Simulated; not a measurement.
# Simulated STM of honeycomb BAs on Ti(0001), part 4 of 4

What would an STM show on honeycomb BAs on Ti(0001) at several biases?

Plane-wave DFT, PBE-D3(BJ), built-in PAW (the session's first sound run).

So far, work function, upper face (eV): step 2 (relaxing the slab, PBE D3(BJ)) 4.49; step 3 (band densities for the images, PBE D3(BJ)) 4.47; step 4 (another functional: hamiltonian.xc = "lda") 4.74; step 5 (another functional: hamiltonian.xc = "r2scan") 4.62.

## Step 7: Varying the input

Level of this step: plane-wave DFT, PBE-D3(BJ), built-in PAW; Tersoff-Hamann images.

An input spoilt on purpose, to show how the run answers: it repeats the earlier run that gave the images with scf.mixing to algorithm: anderson, beta: 1.0, ndim: 1, preconditioner: none, and scf.max_iter set to 60; its output block differs too.

input.yaml

```yaml
crystal:
  lattice:
    - [5.8716522377, 0.0, 0.0]
    - [-2.9358261188, 5.085, 0.0]
    - [0.0, 0.0, 26.3269]
  atoms:
    - { symbol: Ti, position: [0.1666666667, 0.3333333333, 0.322863687] }
    - { symbol: Ti, position: [0.1666666667, 0.8333333333, 0.322863687] }
    - { symbol: Ti, position: [0.6666666667, 0.3333333333, 0.322863687] }
    - { symbol: Ti, position: [0.6666666667, 0.8333333333, 0.322863687] }
    - { symbol: Ti, position: [0.0, 0.0, 0.4118335239] }
    - { symbol: Ti, position: [0.0, 0.5, 0.4118335239] }
    - { symbol: Ti, position: [0.5, 0.0, 0.4118335239] }
    - { symbol: Ti, position: [0.5, 0.5, 0.4118335239] }
    - { symbol: Ti, position: [0.1703961585, 0.3312142662, 0.4996441417] }
    - { symbol: Ti, position: [0.1666666667, 0.8333333333, 0.4979388815] }
    - { symbol: Ti, position: [0.6687857338, 0.3391818922, 0.4996441417] }
    - { symbol: Ti, position: [0.6608181078, 0.8296038415, 0.4996441417] }
    - { symbol: Ti, position: [-0.0096040175, -0.0059438024, 0.5831795464] }
    - { symbol: Ti, position: [0.0059438024, 0.4963397849, 0.5831795464] }
    - { symbol: Ti, position: [0.5036602151, 0.0096040175, 0.5831795464] }
    - { symbol: Ti, position: [0.5, 0.5, 0.590292649] }
    - { symbol: As, position: [0.5, 0.5, 0.6948901013] }
    - { symbol: As, position: [0.8333333333, 0.1666666667, 0.6683386513] }
    - { symbol: As, position: [0.1666666667, 0.8333333333, 0.6696031522] }
    - { symbol: B, position: [0.4974801404, 0.7955405811, 0.6523382482] }
    - { symbol: B, position: [0.7980604407, 0.5025198596, 0.6523382482] }
    - { symbol: B, position: [0.2044594189, 0.2019395593, 0.6523382482] }
kpoints:
  mp_grid: { grid: [12, 12, 1] }
hamiltonian:
  xc: pbe
  dispersion: d3bj
scf:
  occupations: { method: fermi_dirac, width: 0.05 }
  convergence: { dr2_threshold: 1.0e-09 }
  n_extra_bands: 41
  mixing: { algorithm: anderson, beta: 1.0, ndim: 1, preconditioner: none }
  max_iter: 60
efield:
  axis: 3
  dipole_correction: true
  ramp_position: 0.97
  ramp_width: 0.06
output:
  band_densities: [{ e_range: [-1.0, 0] }, { e_range: [0, 1.0] }]
  write_potential: true
  write_density: true
  volumetric_format: npy
```

On the command line:

```
$ dft run input.yaml --threads 4 --pin off --max-ram 12288MiB --backend cpu --events-out ev --progress --plain --runs-dir out
```

Numbers of over 12 decimals in the logs are rounded to 6 here.

The program printed:

```text
scf.n_extra_bands = 41 over 123 filled bands (N_el = 246.0): the run solves 164 bands
Engine: dft, aarch64-unknown-linux-gnu
Pseudopotentials: kind: paw
Pseudopotential: Ti, paw, valence charge 12, recommended cutoff 420 eV (normal), Ti.paw
Pseudopotential: As, paw, valence charge 15, recommended cutoff 420 eV (normal), As.paw
Pseudopotential: B, paw, valence charge 3, recommended cutoff 420 eV (normal), B.paw
Functional definition: PBE
  parameter kappa = 0.804
  parameter beta = 0.066725
  exchange = pbe_x(kappa = kappa, mu = beta*pi^2/3)
  correlation = pbe_c(beta = beta)
Crystal: 22 atoms, lattice volume = 786.052 Å³
Basis set: ecut = 420 eV, 15267 PW (Γ)
Bands: 164, of which v1, the nominal top of the filled ones, is band 123 counted from 1 (122 counted from 0)
Symmetry: 3 space group operations
Space group: P3 (ITA 143), of the structure as read, at distance tolerance 9.2e-5 Å
k-points: 26 of 144 (time reversal used)
Non-local potential: Ti, projectors of the file, l = 0: 3, l = 1: 2, l = 2: 3, l = 3: 1
Non-local potential: As, projectors of the file, l = 0: 2, l = 1: 2, l = 2: 3, l = 3: 1
Non-local potential: B, projectors of the file, l = 0: 2, l = 1: 2, l = 2: 1
PAW form: soft (Blöchl's): semilocal exchange-correlation on the pseudo side does not see the compensation charge
PAW one-centre angular grid: Ti, 590 points (default); XC on 64 Gauss nodes
PAW one-centre angular grid: As, 590 points (default); XC on 64 Gauss nodes
PAW one-centre angular grid: B, 110 points (default); XC on 64 Gauss nodes
Initial density: superposition of atomic densities (neutral atoms: chi_scale 0, normalization atom), corrected by the library's trained network
Initial wavefunctions: pseudopotential atomic-orbital guess
Functional: x = pbe(κ = 0.804, μ = 0.219515), c = pbe(β = 0.066725)
SCF iter   1: F=—  HF=-55036.911226 eV  |F-HF|=—  |Δ(HF+E_count)|=         —  Δρ=4.98e-3  dr2=1.15e0  ethr=1.77e-3  p=-0.096 e·Å  D=-2.21e-2 V/Å  ΔV_dip=0.58 eV  dr2_dipole=5.90e-1  V_vac-E_F(+/−)=4.66/4.08 eV  ⟨swp⟩=8.9  Hψ=19238  notcnv=0  defer=119
efield: sawtooth ramp at fractional position 0.9700 (set: `efield.ramp_position`, or a place that a band, a saddle search or an elastic batch's reference lends), width 0.0600; the density the first Hamiltonian is built on has a dipole p = -0.096 e·Å; the dipole correction subtracts the counter field D = -2.21e-2 V/Å, which shifts the + side's vacuum level by +0.58 eV against the − side's; the planar-averaged density in the ramp window peaks in size at 6.6e-5 e/Å³
SCF iter   2: F=—  HF=-55230.497181 eV  |F-HF|=—  |Δ(HF+E_count)|=    1.94e2  Δρ=2.47e-1  dr2=1.34e4  ethr=4.68e-4  p=2.169 e·Å  D=4.99e-1 V/Å  ΔV_dip=-13.14 eV  dr2_dipole=7.53e3  V_vac-E_F(+/−)=-1.91/11.23 eV  ⟨swp⟩=27.8  Hψ=53107  notcnv=0  defer=390
SCF iter   3: F=—  HF=-243311.705511 eV  |F-HF|=—  |Δ(HF+E_count)|=    1.88e5  Δρ=1.39e0  dr2=4.42e5  ethr=4.68e-4  p=-253.671 e·Å  D=-5.84e1 V/Å  ΔV_dip=1537.38 eV  dr2_dipole=4.11e5  V_vac-E_F(+/−)=1478.60/-58.49 eV  ⟨swp⟩=46.0  Hψ=268331  notcnv=3101  defer=747
SCF iter   4: F=—  HF=-1355498.848529 eV  |F-HF|=—  |Δ(HF+E_count)|=    1.11e6  Δρ=2.34e0  dr2=8.36e5  ethr=4.68e-4  p=1636.519 e·Å  D=3.77e2 V/Å  ΔV_dip=-9918.16 eV  dr2_dipole=8.90e5  V_vac-E_F(+/−)=-675.09/9230.95 eV  ⟨swp⟩=46.0  Hψ=264868  notcnv=3138  defer=1027
```

Run time: 10 min. Hardware: 4 threads of Arm Neoverse V1, shared host; peak memory 4.2 GiB.

Residual by cycle:

cycle, log10 residual and a bar:
```
        1        0.1 
        2        4.1 #####################
        3        5.6 #############################
        4        5.9 ##############################
```

The run was cut off at its time limit.

After 4 cycles the residual stands at 8.4e5.

The fault put into the input: mixing far too strong.

## Step 8: Summary of results

| Property | Result |
| --- | --- |
| work function | 4.47 eV |
| filled states, sample bias -0.3 V, setpoint the mean density at 2.5 Å | corrugation 0.66 Å, highest over As |
| filled states, sample bias -0.3 V, setpoint the mean density at 4 Å | corrugation 0.31 Å, highest over As |
| filled states, sample bias -1 V, setpoint the mean density at 2.5 Å | corrugation 1.4 Å, highest over As |
| filled states, sample bias -1 V, setpoint the mean density at 4 Å | corrugation 0.90 Å, highest over As |
| filled states, sample bias -2 V, setpoint the mean density at 2.5 Å | corrugation 1.4 Å, highest over As |
| filled states, sample bias -2 V, setpoint the mean density at 4 Å | corrugation 0.90 Å, highest over As |
| empty states, sample bias +0.3 V, setpoint the mean density at 2.5 Å | corrugation 0.60 Å, highest over As |
| empty states, sample bias +0.3 V, setpoint the mean density at 4 Å | corrugation 0.23 Å, highest over As |
| empty states, sample bias +1 V, setpoint the mean density at 2.5 Å | corrugation 0.63 Å, highest over As |
| empty states, sample bias +1 V, setpoint the mean density at 4 Å | corrugation 0.24 Å, highest over As |
| empty states, sample bias +2 V, setpoint the mean density at 2.5 Å | corrugation 0.59 Å, highest over As |
| empty states, sample bias +2 V, setpoint the mean density at 4 Å | corrugation 0.26 Å, highest over As |

In words: The bright spots lie over As in the filled states and over As in the empty states, with corrugations from 0.23 to 1.4 Å. Between 3 and 5 Å the density falls as exp(−2κz) with κ from 0.91 to 1.36 Å⁻¹, so the current drops by a factor of 6.1 to 15 per ångström. The Tersoff-Hamann model takes an s-wave tip and leaves out forces between tip and sample. Images nearer than 3 Å are at the edge of what it can describe. The metal is strained in the plane to fit the layer, and one registry was run. Spin-orbit coupling is left out.

[Logs are printed without paths, hosts, clocks, repeated set-up lines and the standing remarks that a program may print on its own settings, such as how far it seeks lower states.]

[Hosts, paths, dates, database ids (printed as entryN), source tags and the programs' standing remarks are cut or masked in the printed files.]
